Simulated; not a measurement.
# Quasi-harmonic thermodynamics of YTe (Fm-3m)

How much does YTe expand with temperature?

Calculated with an electronic-structure code; DFT LDA, scalar-relativistic, plane waves, PAW.

The database entry behind the starting cell differs from later determinations by our own check (0.1 to 0.3 % short, probably kX units), so it need not match the best structure at ambient conditions.

## 1. Set-up

Symmetry: Fm-3m, No. 225, cubic system. The conventional cell has a = 6.080 Å, b = 6.080 Å, c = 6.080 Å, α = 90.00°, β = 90.00°, γ = 90.00°. Nearest to Y lie 6 Te at 3.04 Å. Nearest to Te lie 6 Y at 3.04 Å. Farther neighbours and most contacts between anions are not listed.

Structure file:

```cif
data_structure
_symmetry_space_group_name_H-M 'P 1'
_symmetry_Int_Tables_number 1
_cell_length_a 4.2992
_cell_length_b 4.2992
_cell_length_c 4.2992
_cell_angle_alpha 60.000
_cell_angle_beta 60.000
_cell_angle_gamma 60.000
_cell_volume 56.19
loop_
_atom_site_label
_atom_site_type_symbol
_atom_site_fract_x
_atom_site_fract_y
_atom_site_fract_z
_atom_site_occupancy
Y1 Y 0.50000 0.50000 0.50000 1
Te2 Te 0.00000 0.00000 0.00000 1
```

## 2. Probe on a coarse mesh

Before spending time, one coarse run tells the gap and the pressure of the starting cell.

The input, input.yaml:

```yaml
crystal:
  lattice:
    - [0.0, 3.04, 3.04]
    - [3.04, 0.0, 3.04]
    - [3.04, 3.04, 0.0]
  atoms:
    - { symbol: "Y", position: [0.5, 0.5, 0.5] }
    - { symbol: Te, position: [0.0, 0.0, 0.0] }
kpoints:
  mp_grid: { grid: [6, 6, 6] }
hamiltonian:
  xc: lda
scf:
  occupations: { method: gaussian, width: 0.1 }
output:
  forces: true
  stress: true
  eigenvalues: true
```

Started as:

```bash
$ dft run input.yaml --threads 4 --pin off --max-ram 8192MiB --backend cpu --events-out ev --progress --plain --runs-dir out
```

Numbers of over 12 decimals in the logs are rounded to 6 here.

The program printed:

```text
Engine: dft, x86_64-unknown-linux-gnu
Pseudopotentials: kind: paw
Pseudopotential: Y, paw, valence charge 11, recommended cutoff 420 eV (normal), Y.paw
Pseudopotential: Te, paw, valence charge 16, recommended cutoff 420 eV (normal), Te.paw
Functional definition: SPW92
  exchange = slater_x
  correlation = pw_c
Crystal: 2 atoms, lattice volume = 56.189 Å³
Basis set: ecut = 420 eV, 1067 PW (Γ)
Bands: 18, of which v1, the nominal top of the filled ones, is band 14 counted from 1 (13 counted from 0)
Symmetry: 48 space group operations
Space group: Fm-3m (ITA 225), of the structure as read, at distance tolerance 3.8e-5 Å
k-points: 16 of 216
Non-local potential: Y, projectors of the file, l = 0: 3, l = 1: 2, l = 2: 2, l = 3: 1
Non-local potential: Te, projectors of the file, l = 0: 2, l = 1: 2, l = 2: 2, l = 3: 2
PAW form: soft (Blöchl's): semilocal exchange-correlation on the pseudo side does not see the compensation charge
PAW frozen core: Y, regenerated for the run's functional, and the local potential with it (the file was generated under x = pbe(κ = 0.804, μ = 0.219515), c = pbe(β = 0.066725))
PAW frozen core: Te, regenerated for the run's functional, and the local potential with it (the file was generated under x = pbe(κ = 0.804, μ = 0.219515), c = pbe(β = 0.066725))
PAW one-centre angular grid: Y, 590 points (default); XC on 64 Gauss nodes
PAW one-centre angular grid: Te, 590 points (default); XC on 64 Gauss nodes
Initial density: superposition of atomic densities (neutral atoms: chi_scale 0, normalization atom), corrected by the library's trained network
Initial wavefunctions: pseudopotential atomic-orbital guess
Functional: x = slater, c = lda
SCF iter   1: F=—  HF=-10575.597597 eV  |F-HF|=—  |Δ(HF+E_count)|=         —  Δρ=5.03e-3  dr2=4.18e-3  ethr=1.77e-3  ⟨swp⟩=5.6  Hψ=1483  notcnv=0
preconditioner: auto → Kerker (q_TF=auto, 2.415 Å⁻¹)  [metal: Δε(μ)=0.094 eV  Ē_g=7.664 eV  σ=0.100 eV  W_gap=0.43  n_scr=14 (ndim 8)  ℏωp=14.9 eV  f_vac=0.000  D(μ)=0.92/eV (n_scr^D=0)]
SCF iter   2: F=—  HF=-10575.595490 eV  |F-HF|=—  |Δ(HF+E_count)|=   2.11e-3  Δρ=2.82e-3  dr2=1.38e-3  ethr=1.55e-5  ⟨swp⟩=1.8  Hψ=469  notcnv=0
SCF iter   3: F=—  HF=-10575.595268 eV  |F-HF|=—  |Δ(HF+E_count)|=   2.21e-4  Δρ=3.58e-4  dr2=5.50e-5  ethr=5.09e-6  ⟨swp⟩=2.1  Hψ=409  notcnv=0
SCF iter   4: F=—  HF=-10575.595234 eV  |F-HF|=—  |Δ(HF+E_count)|=   3.39e-5  Δρ=1.43e-4  dr2=9.78e-6  ethr=2.04e-7  ⟨swp⟩=2.0  Hψ=482  notcnv=0
SCF iter   5: F=—  HF=-10575.595229 eV  |F-HF|=—  |Δ(HF+E_count)|=   5.09e-6  Δρ=6.88e-5  dr2=2.12e-6  ethr=3.62e-8  ⟨swp⟩=2.1  Hψ=471  notcnv=0
SCF iter   6: F=—  HF=-10575.595229 eV  |F-HF|=—  |Δ(HF+E_count)|=   7.05e-7  Δρ=2.92e-5  dr2=3.42e-7  ethr=7.84e-9  ⟨swp⟩=2.8  Hψ=459  notcnv=0
SCF iter   7: F=-10575.595228 eV  HF=-10575.595228 eV  |F-HF|=4.01e-8  |Δ(HF+E_count)|=   2.43e-7  Δρ=8.40e-6  dr2=2.60e-8  ethr=3.70e-10  ⟨swp⟩=6.8  Hψ=1242  notcnv=0
SCF 1 converged in 7 iterations: F = -10575.595228 eV  dr2 = 2.60e-8
  greatest PAW one-centre occupation: 0.999 electrons in one spin orbital (limit 2), on the Te atom at site 1 (counted from 0), in its partial waves of l = 2
SCF converged after 7 iterations
Free energy (F): -10575.595228 eV
Harris-Foulkes:  -10575.595228 eV  (|F-HF|=4.01e-8)
Internal energy: -10575.590598 eV  (E = F + TS)
E sigma→0 (E₀):  -10575.592913 eV
Entropy (-TS):   -0.004631 eV (-2.315 meV/atom)
Fermi energy:    12.173601 eV
--- Per-component energies (eV) ---
  E_band       = -330.652970
  E_kinetic    = 490.453419
  E_local      = -1741.456219  (includes V_loc(G=0)·N_el)
  E_nonlocal   = -250.238570
  E_hartree    = 958.639088
  E_xc         = -297.496981
  E_vxc        = -306.019171  (∫ρ·V_xc dr)
  E_paw        = -7235.414806  (= ΣΔE_a)
  E_vpaw       = -440.676478  (= ΣTr[D̂ρ^β])
  E_aug_tail   = -0.000194  (compensation charges beyond the density's cutoff)
  E_ewald      = -2501.084580
  E_core_change = 1.008247  (= ΣΔE_core)
  E_smearing   = -0.004631  (= −TS)
  E_closure    = 0.000000  (closes the sum)
  Σ components = -10575.595228   (vs F -10575.595228, Δ=0.00e0)
--- Forces (eV/Å), atoms counted from 1 ---
  atom   1  Y      0.00000000    -0.00000000     0.00000000
  atom   2  Te     0.00000000    -0.00000000    -0.00000000
  max |Σ_I F_I| component: 3.81e-29 eV/Å
--- Stress (GPa, compression-positive) ---
       -1.757155      -0.000000      -0.000000
        0.000000      -1.757155      -0.000000
        0.000000       0.000000      -1.757155
  P = ⅓ Tr σ = -1.7572 GPa (-17.572 kbar)
--- Band table (eV; the first three rows and the last of 16) ---
  k-point 0: bands = [... 10 lower, 9.9646, 9.9646, 9.9646, 11.8592, 11.8592, 11.8592, 12.4813, 12.4813]
  k-point 1: bands = [... 10 lower, 8.4115, 9.1741, 9.1741, 12.1655, 12.2586, 12.2586, 13.6832, 13.6832]
  k-point 2: bands = [... 10 lower, 6.5613, 8.2944, 8.2944, 12.6835, 13.1664, 13.1664, 15.6701, 15.7861]
  k-point 15: bands = [... 10 lower, 7.2382, 7.8145, 7.9301, 11.7978, 13.5815, 13.9234, 14.6859, 14.7385]
```

It took 0.35 s on 4 threads of Intel Xeon Platinum 8488C (Sapphire Rapids), shared host; peak memory 0.35 GiB; 0.9 s of CPU time.

In the SCF lines HF is the Harris–Foulkes energy and dr2 the Hartree energy of the density residual, in eV; the loop may stop once dr2 is under the threshold and the program's other checks hold. Hψ counts applications of the Hamiltonian.

Numbers from this step:

```yaml
pressure: -1.757 GPa
volume_per_atom: 28.09 Å³
gap_on_the_k_mesh: 0 eV
```

The start is under -1.8 GPa at this level and looks like a metal on this mesh.

## 3. Relaxation

Phonons are second derivatives about a minimum, so cell and atoms are relaxed first, inside the symmetry of the start.

input.yaml, the sections that differ from step 2:

```yaml
kpoints:
  mp_grid: { grid: [12, 12, 12] }
output:
  forces: true
  stress: true
  eigenvalues: true
  write_density: true
  write_potential: true
  elf: true
  volumetric_format: npy
relax:
  adjacent_minimum: "off"
  f_tol: 0.005
  max_steps: 80
  cell: { stress_tol: 0.05 }
# crystal, hamiltonian, scf: as in step 2
```

The program printed:

```text
[...]
Crystal: 2 atoms, lattice volume = 56.189 Å³
Basis set: ecut = 420 eV, 1067 PW (Γ)
Bands: 18, of which v1, the nominal top of the filled ones, is band 14 counted from 1 (13 counted from 0)
Symmetry: 48 space group operations
[...]
k-points: 72 of 1728
[...]
SCF iter   1: F=—  HF=-10575.596083 eV  |F-HF|=—  |Δ(HF+E_count)|=         —  Δρ=5.01e-3  dr2=4.09e-3  ethr=1.77e-3  ⟨swp⟩=5.8  Hψ=6667  notcnv=0
[...]
SCF iter   7: F=-10575.593787 eV  HF=-10575.593787 eV  |F-HF|=2.81e-8  |Δ(HF+E_count)|=   3.65e-7  Δρ=6.92e-6  dr2=1.74e-8  ethr=3.70e-10  ⟨swp⟩=11.0  Hψ=9327  notcnv=0
SCF 1 converged in 7 iterations: F = -10575.593787 eV  dr2 = 1.74e-8
[...]
relax step   1: F+E_penalty+E_count = -10575.59378711 eV  Δ(F+E_penalty+E_count) = +0.000e0 eV  max|allowed force component| = 9.650e-29 eV/Å  Δτ_max = 0.0000 Å  P = -1.806 GPa  Ω = 56.189 Å³  (7 SCF iters, dr2 threshold 1.00e-7 eV, accepted)
Crystal: 2 atoms, lattice volume = 53.383 Å³
Basis set: ecut = 420 eV, 1037 PW (Γ)
[...]
iter 1 solved again at ethr=1.78e-5 eV; its pass at ethr=3.10e-3 eV (dr2=4.82e-3 eV) is discarded
[...]
SCF iter   5: F=-10575.594282 eV  HF=-10575.594282 eV  |F-HF|=1.23e-9  |Δ(HF+E_count)|=   1.76e-8  Δρ=3.82e-6  dr2=4.84e-9  ethr=7.41e-10  ⟨swp⟩=10.5  Hψ=9062  notcnv=0
SCF 2 converged in 5 iterations: F = -10575.594282 eV  dr2 = 4.84e-9
relax step   2: F+E_penalty+E_count = -10575.59428233 eV  Δ(F+E_penalty+E_count) = -4.952e-4 eV  max|allowed force component| = 1.046e-29 eV/Å  Δτ_max = 0.0000 Å  P = +1.966 GPa  Ω = 53.383 Å³  energy of the carried Pulay correction = +3.856e-4 eV  (5 SCF iters, dr2 threshold 2.00e-7 eV, accepted)
Crystal: 2 atoms, lattice volume = 54.810 Å³
[...]
SCF iter   5: F=-10575.602260 eV  HF=-10575.602260 eV  |F-HF|=2.46e-8  |Δ(HF+E_count)|=   2.22e-7  Δρ=9.65e-6  dr2=7.50e-8  ethr=7.41e-10  ⟨swp⟩=10.9  Hψ=9720  notcnv=0
SCF 3 converged in 5 iterations: F = -10575.602260 eV  dr2 = 7.50e-8
relax step   3: F+E_penalty+E_count = -10575.60225980 eV  Δ(F+E_penalty+E_count) = -7.977e-3 eV  max|allowed force component| = 4.687e-29 eV/Å  Δτ_max = 0.0000 Å  P = -0.081 GPa  Ω = 54.810 Å³  energy of the carried Pulay correction = +1.854e-4 eV  (5 SCF iters, dr2 threshold 2.00e-7 eV, accepted)
[...]
relax step   4: F+E_penalty+E_count = -10575.60228302 eV  Δ(F+E_penalty+E_count) = -2.322e-5 eV  max|allowed force component| = 4.996e-30 eV/Å  Δτ_max = 0.0000 Å  P = -0.004 GPa  Ω = 54.752 Å³  energy of the carried Pulay correction = +1.934e-4 eV  (3 SCF iters, dr2 threshold 1.64e-8 eV, accepted)
[...]
SCF iter   5: F=-10575.602086 eV  HF=-10575.602086 eV  |F-HF|=0.00e0  |Δ(HF+E_count)|=  7.28e-12  Δρ=5.95e-8  dr2=2.80e-12  ethr=1.00e-12  ⟨swp⟩=6.5  Hψ=5760  notcnv=0
SCF 5 converged in 5 iterations: F = -10575.602086 eV  dr2 = 2.80e-12
relax step   5: F+E_penalty+E_count = -10575.60208594 eV  Δ(F+E_penalty+E_count) = +1.971e-4 eV  max|allowed force component| = 1.196e-29 eV/Å  Δτ_max = 0.0000 Å  P = -0.004 GPa  Ω = 54.752 Å³  stress off target by 3.78e-3 GPa  SCF on the basis re-selected at this cell (its energy is not comparable with the rows above)  (5 SCF iters)
basis re-selected at this cell: Δ(F+E_penalty+E_count) = +1.971e-4 eV, ΔP = -0.000 GPa vs the last step (what re-selecting the basis moved, of the pressure what is left beyond the Pulay correction that the steps carried, after the strain that the cell walked since its last selection, with what the two solves' SCF thresholds leave and, on support functions, any second-order correction that the steps lacked; it is no m [...]
SCF converged after 5 iterations
Free energy (F): -10575.602086 eV
[...]
Internal energy: -10575.598932 eV  (E = F + TS)
E sigma→0 (E₀):  -10575.600509 eV
Entropy (-TS):   -0.003154 eV (-1.577 meV/atom)
Fermi energy:    12.522550 eV
[...]
--- Stress (GPa, compression-positive) ---
       -0.003777      -0.000000      -0.000000
       -0.000000      -0.003777      -0.000000
       -0.000000      -0.000000      -0.003777
  P = ⅓ Tr σ = -0.0038 GPa (-0.038 kbar)
--- Band table (eV; the first three rows and the last of 72) ---
  k-point 0: bands = [... 10 lower, 10.3543, 10.3543, 10.3543, 12.2065, 12.2065, 12.2065, 12.8623, 12.8623]
  k-point 1: bands = [... 10 lower, 9.7971, 10.0674, 10.0674, 12.3341, 12.3341, 12.3673, 13.2342, 13.2342]
  k-point 2: bands = [... 10 lower, 8.7603, 9.5231, 9.5231, 12.5390, 12.6198, 12.6198, 14.1166, 14.1166]
  k-point 71: bands = [... 10 lower, 7.8338, 7.8338, 7.8598, 13.3264, 13.3264, 14.0650, 15.1462, 15.2804]
--- Relaxed structure (4 steps of the walk, 4 accepted, 1 SCFs on fresh bases) ---
  F+E_penalty+E_count = -10575.60208594 eV   max|allowed force component| = 1.196e-29 eV/Å   (the final SCF, on the basis selected at the relaxed cell)
  cell:  # Å, volume = 54.7520 Å³
    - [0, 3.013862, 3.013862]
    - [3.013862, 0, 3.013862]
    - [3.013862, 3.013862, 0]
  atoms:
    - { symbol: Y, position: [0.5, 0.5, 0.5] }
    - { symbol: Te, position: [0, 0, 0] }
```

Elapsed: 3.8 s, on 4 threads; peak memory 0.48 GiB; 13 s of CPU time.

Step by step:

| step | energy less that of the first step (eV) | largest force component (eV/Å) | pressure (GPa) | volume (Å³) |
| --- | --- | --- | --- | --- |
| 1 | 0.0000 | 0.0000 | -1.81 | 56.19 |
| 2 | -0.0005 | 0.0000 | 1.97 | 53.38 |
| 3 | -0.0085 | 0.0000 | -0.08 | 54.81 |
| 4 | -0.0085 | 0.0000 | 0.00 | 54.75 |
| 5* | -0.0083 | 0.0000 | 0.00 | 54.75 |

Relaxation steps marked * repeat the geometry before them on a plane-wave basis chosen anew for their cell, so energy and pressure can jump there.

The run keeps the 48 symmetry operations that it works with, so distortions that break them were not tested.

| conventional cell, symmetrised | before | after | change |
| --- | --- | --- | --- |
| a (Å) | 6.080 | 6.028 | -0.9 % |
| b (Å) | 6.080 | 6.028 | -0.9 % |
| c (Å) | 6.080 | 6.028 | -0.9 % |
| volume (Å³/atom) | 28.09 | 27.38 | -2.6 % |

The relaxed structure:

```xyz
2
Lattice="0.0000 3.0139 3.0139 3.0139 0.0000 3.0139 3.0139 3.0139 0.0000" Properties=species:S:1:pos:R:3 pbc="T T T"
Y     3.0139    3.0139    3.0139
Te    0.0000    0.0000    0.0000
```

Numbers from this step:

- pressure: -0.003777 GPa
- volume per atom: 27.38 Å³

Electrostatic potential energy in the ac plane of the conventional cell at fractional y = 0.000, with atoms of Y and Te within 0.2 Å of it. With pseudopotentials it is smooth inside the atoms' cores, unlike the true potential.

Ten even steps from '_' (-49 eV) to '@' (57 eV), each cell a mean:
```
@@##====++==::______..==++++==++@@
++====++++++==::....--==++++====++
====++++++++++==--====++++++++====
++++++++++++++++++++++++++++++++++
++++++++++++++++++++++++++++++++++
====++++++++++========++++++++====
..::==++++++====++======++++==--..
____--==++====##@@%%====++++==..__
____::==++====%%@@@@++==++++--..__
__..--++++++==++%%##====++++==::__
::--==++++++==========++++++++==::
==++++++++++++++====++++++++++++==
++++++++++++++++++++++++++++++++++
==++++++++++++++====++++++++++++==
======++++++==--::--==++++++++====
%%++==++++++--..____::==++++====##
@@%%====++==::______..==++++==++@@
```
Columns run along a (6.0 Å; values clipped at the 3rd and 97th percentile), rows up along c (6.0 Å), edges of the conventional cell, whose origin can differ from the input's. Atoms in or near the plane, at fractional coordinates: Y at (0.50, 0.00), Y at (0.00, 0.50), Te at (0.00, 0.00), Te at (0.50, 0.50).

Valence density in the ac plane of the conventional cell at fractional y = 0.000, with atoms of Y and Te within 0.2 Å of it. It is the smooth field of the valence electrons, not physical close to the nuclei.

Ten steps, logarithmic in the rise over the least value, from '_' (0 e/Å³) to '@' (15 e/Å³), each cell a mean:
```
@@##==::....==******++--....--**@@
**++--..__..--++**++==..__..::==**
--::::..____..::----..______..::--
::....________......__________....
....________..........__________..
--::..____..::::----::..______..--
++++--..__..--++****==::..__..==++
****==....::==##@@%%**--....--++**
****==::..::++%%@@@@**--....--****
**++--....::--**%%##++::....::++**
==--::____..::--++==--::..__..--==
::..________..::::::....______....
....__________......____________..
::::..________..::....______....::
==--::..____::--====--..__..::--==
%%**--::....--++****++::....::++##
@@%%==::..::==******++--..::--**@@
```
Columns run along a (6.0 Å), rows up along c (6.0 Å), edges of the conventional cell, whose origin can differ from the input's. Atoms in or near the plane, at fractional coordinates: Y at (0.50, 0.00), Y at (0.00, 0.50), Te at (0.00, 0.00), Te at (0.50, 0.50).

ELF in the ac plane of the conventional cell at fractional y = 0.000, with atoms of Y and Te within 0.2 Å of it. It is the smooth field of the valence electrons, not physical close to the nuclei.

Values, 9 rows by 16 columns, each cell a mean:
```
0.14 0.30 0.54 0.61 0.25 0.31 0.72 0.77 0.75 0.80 0.51 0.17 0.48 0.60 0.41 0.19
0.57 0.59 0.59 0.45 0.20 0.13 0.21 0.34 0.37 0.27 0.14 0.14 0.35 0.55 0.60 0.58
0.28 0.23 0.17 0.16 0.28 0.46 0.54 0.54 0.54 0.54 0.51 0.37 0.20 0.16 0.20 0.26
0.77 0.72 0.40 0.16 0.47 0.62 0.48 0.30 0.26 0.39 0.57 0.60 0.24 0.23 0.62 0.77
0.60 0.81 0.62 0.20 0.49 0.58 0.33 0.06 0.07 0.18 0.49 0.61 0.26 0.39 0.79 0.70
0.69 0.58 0.28 0.14 0.44 0.62 0.54 0.42 0.39 0.49 0.61 0.57 0.23 0.18 0.47 0.66
0.33 0.30 0.27 0.22 0.24 0.35 0.42 0.44 0.44 0.43 0.39 0.28 0.20 0.24 0.29 0.32
0.51 0.56 0.61 0.52 0.22 0.13 0.31 0.49 0.53 0.41 0.20 0.13 0.39 0.61 0.60 0.53
0.11 0.22 0.50 0.61 0.25 0.36 0.78 0.75 0.65 0.80 0.58 0.19 0.49 0.59 0.36 0.10
```
Columns run along a (6.0 Å), rows up along c (6.0 Å), edges of the conventional cell, whose origin can differ from the input's. Atoms in or near the plane, at fractional coordinates: Y at (0.50, 0.00), Y at (0.00, 0.50), Te at (0.00, 0.00), Te at (0.50, 0.50).

The relaxation ends with a pressure of 0.00 GPa.

(Continued in part 2 of 3.)

[Logs are printed without paths, hosts, clocks, repeated set-up lines and the standing remarks that a program may print on its own settings, such as how far it seeks lower states.]

[Hosts, paths, dates, database ids (printed as entryN), source tags and the programs' standing remarks are cut or masked in the printed files.]

[A step with changed settings may run another functional than the one named; its input shows which.]
